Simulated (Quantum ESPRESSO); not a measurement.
# An H-terminated Ge(111) film of 4 planes: surface electronic structure, part 3 of 4

How far below the vacuum do the levels of an H-terminated Ge(111) film of 4 planes lie, and where along the normal do they sit?

Quantum ESPRESSO 7.5; DFT, PBEsol, plane waves, ultrasoft GBRV pseudopotentials, scalar-relativistic.

So far: The structure; Relaxing the atoms; Self-consistent run; Planar potential and vacuum level.

**5. Bands by layer**

The bands are solved at chosen points on the fixed potential, and their plane-wave coefficients give each state's share by layer.

bands.in reads:

```
&control
  calculation = 'bands'
  prefix = 'pes'
  outdir = './tmp'
  pseudo_dir = './pp'
  verbosity = 'high'
/
&system
  ibrav = 0
  nat = 6
  ntyp = 2
  ecutwfc = 40.0
  ecutrho = 200.0
  occupations = 'smearing'
  nbnd = 38
  smearing = 'fd'
  degauss = 0.00147
/
&electrons
  conv_thr = 3.6e-08
  mixing_beta = 0.3
  electron_maxstep = 120
  mixing_mode = 'local-TF'
  diago_full_acc = .true.
/
ATOMIC_SPECIES
H 1.0080 h_pbesol_v1.4.uspp.F.UPF
Ge 72.6300 ge_pbesol_v1.4.uspp.F.UPF
CELL_PARAMETERS angstrom
 4.000809890 0.000000000 0.000000000
 2.000404940 3.464801380 0.000000000
 0.000000000 0.000000000 21.183308150
ATOMIC_POSITIONS crystal
H 0.000000000 0.000000000 0.667858850
Ge 0.000000000 0.000000000 0.594534510
Ge 0.666666670 0.666666670 0.557828210
Ge 0.666666670 0.666666670 0.442171790
Ge 0.333333330 0.333333330 0.405465490
H 0.333333330 0.333333330 0.332141150
K_POINTS crystal
48
 -0.33333333 0.33333333 0.00000000 1
 -0.36666667 0.31666667 0.00000000 1
 -0.40000000 0.30000000 0.00000000 1
 -0.43333333 0.28333333 0.00000000 1
 -0.46666667 0.26666667 0.00000000 1
 0.50000000 0.25000000 0.00000000 1
 ! [... 40 more points ...]
 -0.36666667 0.26666667 0.00000000 1
 -0.35000000 0.30000000 0.00000000 1
```

Launch:

```sh
OMP_NUM_THREADS=1 mpirun -n 4 pw.x -nk 4 -in bands.in > bands.out
```

What it wrote:

```text
[banner, memory and clock lines left out]
Program PWSCF v.7.5 starts

          URL

     Atomic positions and unit cell read from directory:
     ./tmp/pes.save/

     Message from routine setup:
     using ibrav=0 with symmetry is DISCOURAGED, use correct ibrav instead

     G-vector sticks info

     bravais-lattice index     =            0
     lattice parameter (alat)  =       7.5604  a.u.
     unit-cell volume          =    1981.6030 (a.u.)^3
     number of atoms/cell      =            6
     number of atomic types    =            2
     number of electrons       =        58.00
     number of Kohn-Sham states=           38
     kinetic-energy cutoff     =      40.0000  Ry
     charge density cutoff     =     200.0000  Ry
     Exchange-correlation= SLA  PW   PSX  PSC
                           (   1   4  10   8   0   0   0)

     celldm(1)=   7.560435  celldm(2)=   0.000000  celldm(3)=   0.000000
     celldm(4)=   0.000000  celldm(5)=   0.000000  celldm(6)=   0.000000

     crystal axes: (cart. coord. in units of alat)
               a(1) = (   1.000000   0.000000   0.000000 )
               a(2) = (   0.500000   0.866025   0.000000 )
               a(3) = (   0.000000   0.000000   5.294755 )

     reciprocal axes: (cart. coord. in units 2 pi/alat)
               b(1) = (  1.000000 -0.577351  0.000000 )
               b(2) = (  0.000000  1.154701  0.000000 )
               b(3) = (  0.000000  0.000000  0.188866 )

     PseudoPot. # 1 for H  read from file:
     ./pp/h_pbesol_v1.4.uspp.F.UPF
     Pseudo is Ultrasoft, Zval =  1.0
     Generated by new atomic code, or converted to UPF format
     Using radial grid of  615 points,  2 beta functions with:
                l(1) =   0
                l(2) =   0
     Q(r) pseudized with  8 coefficients,  rinner =    0.700

     PseudoPot. # 2 for Ge read from file:
     ./pp/ge_pbesol_v1.4.uspp.F.UPF
     Pseudo is Ultrasoft + core correction, Zval = 14.0
     Generated by new atomic code, or converted to UPF format
     Using radial grid of  873 points,  6 beta functions with:
                l(1) =   0
                l(2) =   0
                l(3) =   1
                l(4) =   1
                l(5) =   2
                l(6) =   2
     Q(r) pseudized with  8 coefficients,  rinner =    1.400   1.400   1.400
                                                       1.400   1.400

     atomic species   valence    mass     pseudopotential
     H                 1.00     1.00800     H ( 1.00)
     Ge               14.00    72.63000     Ge( 1.00)

     12 Sym. Ops., with inversion, found ( 6 have fractional translation)

                                    s                        frac. trans.

      isym =  1     identity

 cryst.   s( 1) = (     1          0          0      )
                  (     0          1          0      )
                  (     0          0          1      )

 cart.    s( 1) = (  1.0000000 -0.0000000  0.0000000 )
                  (  0.0000000  1.0000000  0.0000000 )
                  (  0.0000000  0.0000000  1.0000000 )

      isym =  2     180 deg rotation - cart. axis [1,0,0]

 cryst.   s( 2) = (     1          0          0      )    f =( -0.3333333 )
                  (     1         -1          0      )       ( -0.3333333 )
                  (     0          0         -1      )       (  0.0000000 )

 cart.    s( 2) = (  1.0000000  0.0000000  0.0000000 )    f =( -0.5000000 )
                  (  0.0000000 -1.0000000  0.0000000 )       ( -0.2886750 )
                  (  0.0000000  0.0000000 -1.0000000 )       (  0.0000000 )

      isym =  3     120 deg rotation - cryst. axis [0,0,1]

 cryst.   s( 3) = (    -1          1          0      )
                  (    -1          0          0      )
                  (     0          0          1      )

 cart.    s( 3) = ( -0.5000000 -0.8660258  0.0000000 )
                  (  0.8660250 -0.5000000  0.0000000 )
                  (  0.0000000  0.0000000  1.0000000 )

      isym =  4     120 deg rotation - cryst. axis [0,0,-1]

 cryst.   s( 4) = (     0         -1          0      )
                  (     1         -1          0      )
                  (     0          0          1      )

 cart.    s( 4) = ( -0.5000000  0.8660258  0.0000000 )
                  ( -0.8660250 -0.5000000  0.0000000 )
                  (  0.0000000  0.0000000  1.0000000 )

      isym =  5     180 deg rotation - cryst. axis [0,1,0]

 cryst.   s( 5) = (     0         -1          0      )    f =( -0.3333333 )
                  (    -1          0          0      )       ( -0.3333333 )
                  (     0          0         -1      )       (  0.0000000 )

 cart.    s( 5) = ( -0.5000000 -0.8660258  0.0000000 )    f =( -0.5000000 )
                  ( -0.8660250  0.5000000  0.0000000 )       ( -0.2886750 )
                  (  0.0000000  0.0000000 -1.0000000 )       (  0.0000000 )

      isym =  6     180 deg rotation - cryst. axis [1,1,0]

 cryst.   s( 6) = (    -1          1          0      )    f =( -0.3333333 )
                  (     0          1          0      )       ( -0.3333333 )
                  (     0          0         -1      )       (  0.0000000 )

 cart.    s( 6) = ( -0.5000000  0.8660258  0.0000000 )    f =( -0.5000000 )
                  (  0.8660250  0.5000000  0.0000000 )       ( -0.2886750 )
                  (  0.0000000  0.0000000 -1.0000000 )       (  0.0000000 )

      isym =  7     inversion

 cryst.   s( 7) = (    -1          0          0      )    f =( -0.3333333 )
                  (     0         -1          0      )       ( -0.3333333 )
                  (     0          0         -1      )       (  0.0000000 )

 cart.    s( 7) = ( -1.0000000  0.0000000  0.0000000 )    f =( -0.5000000 )
                  (  0.0000000 -1.0000000  0.0000000 )       ( -0.2886750 )
                  (  0.0000000  0.0000000 -1.0000000 )       (  0.0000000 )

      isym =  8     inv. 180 deg rotation - cart. axis [1,0,0]

 cryst.   s( 8) = (    -1          0          0      )
                  (    -1          1          0      )
                  (     0          0          1      )

 cart.    s( 8) = ( -1.0000000 -0.0000000  0.0000000 )
                  (  0.0000000  1.0000000  0.0000000 )
                  (  0.0000000  0.0000000  1.0000000 )

      isym =  9     inv. 120 deg rotation - cryst. axis [0,0,1]

 cryst.   s( 9) = (     1         -1          0      )    f =( -0.3333333 )
                  (     1          0          0      )       ( -0.3333333 )
                  (     0          0         -1      )       (  0.0000000 )

 cart.    s( 9) = (  0.5000000  0.8660258  0.0000000 )    f =( -0.5000000 )
                  ( -0.8660250  0.5000000  0.0000000 )       ( -0.2886750 )
[...]
Davidson diagonalization with overlap

     Computing kpt #:     1  of    12 on this pool

     Computing kpt #:     2  of    12 on this pool

     Computing kpt #:     3  of    12 on this pool

     Computing kpt #:     4  of    12 on this pool

     Computing kpt #:     5  of    12 on this pool

     Computing kpt #:     6  of    12 on this pool

     Computing kpt #:     7  of    12 on this pool

     Computing kpt #:     8  of    12 on this pool

     Computing kpt #:     9  of    12 on this pool

     Computing kpt #:    10  of    12 on this pool

     Computing kpt #:    11  of    12 on this pool

     Computing kpt #:    12  of    12 on this pool

     ethr =  6.21E-11,  avg # of iterations = 36.6

     End of band structure calculation

          k =-0.3333 0.5774 0.0000 (  8472 PWs)   bands (ev):

   -25.0047 -25.0047 -24.9849 -24.9295 -24.9295 -24.8717 -24.8287 -24.8287
   -24.8021 -24.7974 -24.7974 -24.7934 -24.7703 -24.7703 -24.7433 -24.7117
   -24.7117 -24.6344 -24.6246 -24.6246  -9.9665  -9.3983  -9.3983  -7.9803
    -4.6605  -4.6605  -3.7249  -3.7249  -2.8023   2.4688   2.5851   2.5851
     5.0037   5.0037   5.5559   5.8376   5.8376   6.1512

          k =-0.3667 0.5774 0.0000 (  8468 PWs)   bands (ev):

   -25.0048 -25.0040 -24.9849 -24.9315 -24.9278 -24.8723 -24.8317 -24.8263
   -24.8079 -24.7958 -24.7949 -24.7930 -24.7715 -24.7664 -24.7432 -24.7137
   -24.7096 -24.6345 -24.6255 -24.6244 -10.0265  -9.4066  -9.3570  -7.9565
    -4.6865  -4.6049  -3.7511  -3.6929  -2.7907   2.4312   2.5388   2.6840
     4.9241   5.0520   5.3820   5.5430   5.9482   6.2091

          k =-0.4000 0.5774 0.0000 (  8458 PWs)   bands (ev):

   -25.0042 -25.0027 -24.9849 -24.9335 -24.9264 -24.8741 -24.8347 -24.8254
   -24.8145 -24.7956 -24.7927 -24.7927 -24.7700 -24.7604 -24.7427 -24.7156
   -24.7072 -24.6347 -24.6270 -24.6249 -10.1764  -9.4707  -9.2256  -7.8782
    -4.6877  -4.5221  -3.7593  -3.6664  -2.7547   2.3770   2.5204   2.8012
     4.7970   5.0881   5.0948   5.2634   5.9558   6.0306

          k =-0.4333 0.5774 0.0000 (  8452 PWs)   bands (ev):

   -25.0031 -25.0007 -24.9848 -24.9355 -24.9257 -24.8764 -24.8371 -24.8279
   -24.8185 -24.7977 -24.7917 -24.7917 -24.7662 -24.7544 -24.7412 -24.7170
   -24.7048 -24.6352 -24.6290 -24.6258 -10.3676  -9.5851  -9.0501  -7.7458
    -4.6749  -4.4155  -3.7520  -3.6338  -2.6962   2.3329   2.5234   2.9120
     4.6605   4.7915   4.9072   5.2191   5.6698   6.1590

          k =-0.4667 0.5774 0.0000 (  8446 PWs)   bands (ev):

[...]
4.4785   4.5558   4.6531   5.2404   5.4011   5.9455

          k = 0.5000 0.0000 0.0000 (  8472 PWs)   bands (ev):

[...]
4.1932   4.4289   4.4686   5.0661   5.3091   5.6847

          k = 0.4667-0.0000 0.0000 (  8446 PWs)   bands (ev):

[...]
3.9165   4.2487   4.4314   4.8070   5.2767   5.4296

          k = 0.4333 0.0000 0.0000 (  8448 PWs)   bands (ev):

[...]
3.6530   4.1182   4.4452   4.5586   5.1852   5.2248

          k = 0.4000 0.0000 0.0000 (  8442 PWs)   bands (ev):

[...]
3.4028   4.0325   4.3302   4.5080   4.9548   5.1643

          k = 0.3667-0.0000 0.0000 (  8469 PWs)   bands (ev):

[...]
3.1649   3.9693   4.1375   4.6034   4.7479   5.0996

          k = 0.3333 0.0000 0.0000 (  8487 PWs)   bands (ev):

[...]
2.9381   3.8586   4.0437   4.5206   4.7588   5.0265

          k = 0.3000 0.0000 0.0000 (  8475 PWs)   bands (ev):

[...]
2.7243   3.7015   4.0421   4.3387   4.8595   4.9341

          k = 0.2667-0.0000 0.0000 (  8475 PWs)   bands (ev):

[...]
2.5493   3.5525   4.0696   4.1691   4.7997   4.8397

          k = 0.2333 0.0000 0.0000 (  8499 PWs)   bands (ev):

[...]
2.5735   3.4242   4.0148   4.1016   4.5880   4.7410

          k = 0.2000 0.0000 0.0000 (  8501 PWs)   bands (ev):

[...]
2.6004   3.3216   3.8759   4.1222   4.2913   4.6243

          k = 0.1667-0.0000 0.0000 (  8499 PWs)   bands (ev):

[...]
2.6251   3.2477   3.7516   3.9563   4.1272   4.4406

          k = 0.1333 0.0000 0.0000 (  8495 PWs)   bands (ev):

[...]
k = 0.1000 0.0000 0.0000 (  8497 PWs)   bands (ev):

[...]
k = 0.0667-0.0000 0.0000 (  8493 PWs)   bands (ev):

[...]
k = 0.0333 0.0000 0.0000 (  8493 PWs)   bands (ev):

[...]
k = 0.0000 0.0000 0.0000 (  8499 PWs)   bands (ev):

[...]
k = 0.0278-0.0160 0.0000 (  8483 PWs)   bands (ev):

[...]
k = 0.0556-0.0321 0.0000 (  8485 PWs)   bands (ev):

[...]
k = 0.0833-0.0481 0.0000 (  8489 PWs)   bands (ev):

[...]
k = 0.1111-0.0642 0.0000 (  8495 PWs)   bands (ev):

[...]
k = 0.1389-0.0802 0.0000 (  8501 PWs)   bands (ev):

[...]
k = 0.1667-0.0962 0.0000 (  8497 PWs)   bands (ev):

[...]
k = 0.1944-0.1123 0.0000 (  8493 PWs)   bands (ev):

[...]
k = 0.2222-0.1283 0.0000 (  8511 PWs)   bands (ev):

[...]
k = 0.2500-0.1443 0.0000 (  8481 PWs)   bands (ev):

[...]
k = 0.2778-0.1604 0.0000 (  8497 PWs)   bands (ev):

[...]
k = 0.3056-0.1764 0.0000 (  8499 PWs)   bands (ev):

[...]
k = 0.3333-0.1925 0.0000 (  8471 PWs)   bands (ev):

[...]
k = 0.3611-0.2085 0.0000 (  8449 PWs)   bands (ev):

[...]
k = 0.3889-0.2245 0.0000 (  8453 PWs)   bands (ev):

[...]
k = 0.4167-0.2406 0.0000 (  8444 PWs)   bands (ev):

[...]
k = 0.4444-0.2566 0.0000 (  8444 PWs)   bands (ev):

[...]
k = 0.4722-0.2726 0.0000 (  8448 PWs)   bands (ev):

[...]
k = 0.5000-0.2887 0.0000 (  8462 PWs)   bands (ev):

[...]
k =-0.4833 0.3175 0.0000 (  8458 PWs)   bands (ev):

[...]
k =-0.4667 0.3464 0.0000 (  8462 PWs)   bands (ev):

[...]
3.4545   4.2088   4.5971   5.3943   6.1611   6.4723

          k =-0.4500 0.3753 0.0000 (  8458 PWs)   bands (ev):

[...]
3.5335   3.9227   4.6343   5.5814   5.9582   6.4975

          k =-0.4333 0.4041 0.0000 (  8464 PWs)   bands (ev):

[...]
3.6485   3.6749   4.6876   5.7312   5.7324   6.5560

          k =-0.4167 0.4330 0.0000 (  8446 PWs)   bands (ev):

[...]
3.4071   3.9139   4.7544   5.5224   5.8448   6.6377

          k =-0.4000 0.4619 0.0000 (  8450 PWs)   bands (ev):

[...]
3.3276   4.2669   4.8319   5.3603   5.9127   6.7385

          k =-0.3833 0.4907 0.0000 (  8434 PWs)   bands (ev):

[...]
3.8372   4.6763   4.9155   5.2935   5.9240   6.8533

          k =-0.3667 0.5196 0.0000 (  8430 PWs)   bands (ev):

   -25.0039 -25.0027 -24.9849 -24.9336 -24.9262 -24.8745 -24.8354 -24.8259
   -24.8167 -24.8020 -24.7899 -24.7818 -24.7707 -24.7631 -24.7430 -24.7151
   -24.7079 -24.6346 -24.6269 -24.6251 -10.1171  -9.5053  -9.2224  -7.9247
    -4.6974  -4.5000  -3.8185  -3.5907  -2.7685   2.2974   2.6052   2.7773
     4.4704   4.9232   4.9994   5.4887   5.8750   6.6485

          k =-0.3500 0.5485 0.0000 (  8450 PWs)   bands (ev):

   -25.0047 -25.0041 -24.9849 -24.9315 -24.9277 -24.8724 -24.8318 -24.8264
   -24.8079 -24.7998 -24.7926 -24.7904 -24.7714 -24.7671 -24.7432 -24.7136
   -24.7097 -24.6344 -24.6254 -24.6245 -10.0155  -9.4369  -9.3337  -7.9629
    -4.6896  -4.6003  -3.7673  -3.6744  -2.7926   2.4048   2.5826   2.6641
     4.9713   4.9734   5.1899   5.7926   5.8614   6.3390

     XML data file, pseudopotentials, collected wavefunctions

                                        0.00s GPU  (     460 calls)
```

Elapsed: 43 s, on 4 MPI ranks of Intel Xeon Platinum 8488C (Sapphire Rapids), shared host.

A(k,E), total over k along the path and E. Zero: valence-band maximum.

Ten even steps from '_' (0.02 eV⁻¹) to '@' (4.77 eV⁻¹), each cell a mean:
```
______--==++******%%%%++==++####%%**==--..______..----::____
______..::--..::--==##%%@@@@%%##++--------------------::____
++++++====++##++--==**%%%%%%**++------..____________..==++++
++++++======++%%%%==::..........______::--::______::**======
________________..++::______..====::..____..::----**::______
__________________..==::__..==::::==++++====----++..________
______________________----==..__________..::----____________
______________________..--..________________________________
____________________..--++==::______________________________
________________..----==++==::::--..________________________
______________::----++++--++**--..::----::..________________
________::----++++++++------++**++**++::::::------__________
------::..--++::::--::______..::::....==++**++++==++==------
......--++==..::--::__________..::--..______....::::::--....
******==--------::______________..::::----::......--++==++**
--======------..__________________..--::..::::----::::====--
--::::....____________________________..::::::::::::::::----
________________::--------------::..________________________
____________::::__________________..::______________________
________..::__________________________::..__________________
______::::______..................______..::________________
..::::____..::::..................::--::____::------::::::..
```
Columns: k along the path (Å⁻¹) from 0 to 2.48; rows upwards: E (eV) from -7.33 to 4.71.

A(k,E), top over k along the path and E. Zero: valence-band maximum.

Values in eV⁻¹, 12 rows by 16 columns, each cell a mean:
```
0.04 0.14 0.45 0.58 0.78 0.99 0.99 1.01 1.00 0.80 0.55 0.32 0.32 0.49 0.36 0.05
0.75 0.72 0.72 0.88 0.73 0.70 0.79 0.75 0.48 0.30 0.27 0.11 0.06 0.08 0.53 0.74
0.05 0.07 0.06 0.06 0.26 0.33 0.05 0.17 0.41 0.36 0.20 0.25 0.30 0.59 0.24 0.06
0.01 0.01 0.01 0.01 0.02 0.14 0.37 0.29 0.05 0.11 0.28 0.38 0.39 0.08 0.01 0.01
0.01 0.01 0.01 0.01 0.02 0.14 0.44 0.27 0.08 0.02 0.02 0.02 0.02 0.01 0.01 0.01
0.01 0.01 0.02 0.08 0.29 0.46 0.43 0.49 0.33 0.24 0.20 0.08 0.04 0.02 0.01 0.01
0.21 0.24 0.29 0.54 0.49 0.46 0.26 0.34 0.52 0.44 0.46 0.52 0.49 0.43 0.25 0.20
0.54 0.51 0.50 0.32 0.28 0.06 0.01 0.02 0.19 0.27 0.19 0.13 0.18 0.26 0.41 0.54
0.45 0.44 0.39 0.23 0.06 0.02 0.02 0.02 0.02 0.17 0.33 0.48 0.51 0.49 0.55 0.46
0.04 0.03 0.03 0.10 0.30 0.32 0.33 0.33 0.31 0.20 0.04 0.04 0.03 0.03 0.03 0.04
0.01 0.01 0.17 0.22 0.04 0.03 0.03 0.03 0.03 0.12 0.24 0.04 0.01 0.01 0.01 0.01
0.13 0.21 0.12 0.24 0.27 0.28 0.28 0.28 0.28 0.26 0.16 0.21 0.20 0.19 0.17 0.12
```
Columns: k along the path (Å⁻¹) from 0 to 2.48; rows upwards: E (eV) from -7.33 to 4.71.

(Continued in part 4 of 4.)

[Logs are printed without paths, hosts, clocks, repeated set-up lines and the standing remarks that a program may print on its own settings, such as how far it seeks lower states.]

[Hosts, paths, dates, database ids (printed as entryN), source tags and the programs' standing remarks are cut or masked in the printed files.]

[Maps of the electrostatic potential energy from the unnamed code leave out the sawtooth potential of an applied field or a dipole correction, so their vacuum need not be flat; work functions include it.]
